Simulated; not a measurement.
Computed results, one entry a study.

```json
{"subject": "Stack of Hf2NOS MXene under blue phosphorene, shifted by a third of the diagonal in a perpendicular field", "lattice_ang": [[3.2822, 0.0, 0.0], [-1.6411, 2.8425, -0.0], [0.0, 0.0, 27.3237]], "atoms": [["S", 0.3333, 0.6667, 0.3294], ["Hf", 0.6667, 0.3333, 0.3877], ["N", 0.0, 0.0, 0.4371], ["Hf", 0.3333, 0.6667, 0.4839], ["O", 0.6667, 0.3333, 0.5186], ["P", 0.0, 0.0, 0.6254], ["P", 0.6667, 0.3333, 0.6706]], "method": "plane-wave DFT, PBE-D3(BJ), built-in PAW (and 2 further levels or steps)", "program": "unnamed code", "settings_of_one_run": "cutoff 420 eV, 18×18×1 k-mesh, smearing width 0.02585 eV, 2 layers", "cost": "11 runs, 12 min in all on 4 threads of Arm Neoverse V1, shared host (the runs of this entry)", "notes": "The program’s warnings: xc potential rough in thin density. There is no gap over 0.03 eV, with or without the field. The first relaxation ran with spin and lost its moment, and the later runs have none; other magnetic states were not tried. Spin-orbit coupling is left out, which matters for the bands of elements this heavy. The MXene’s terminations sit over the metal atoms of its far layer; the site over carbon or nitrogen, which some compounds prefer, was not run.", "results": {"gap_without_field": "none", "work_function_upper_face": "4.59 eV", "step_between_the_vacuum_levels": "-0.829 eV", "equivalent_conductor_thickness_atoms_held": "10.4 Å", "equivalent_conductor_thickness_atoms_relaxed": "10.6 Å"}}
```

[Logs are printed without paths, hosts, clocks, repeated set-up lines and the standing remarks that a program may print on its own settings, such as how far it seeks lower states.]

[Hosts, paths, dates, database ids (printed as entryN), source tags and the programs' standing remarks are cut or masked in the printed files.]

[Maps of the electrostatic potential energy from the program leave out the sawtooth potential of an applied field or a dipole correction, so their vacuum need not be flat; planar profiles and work functions include it.]
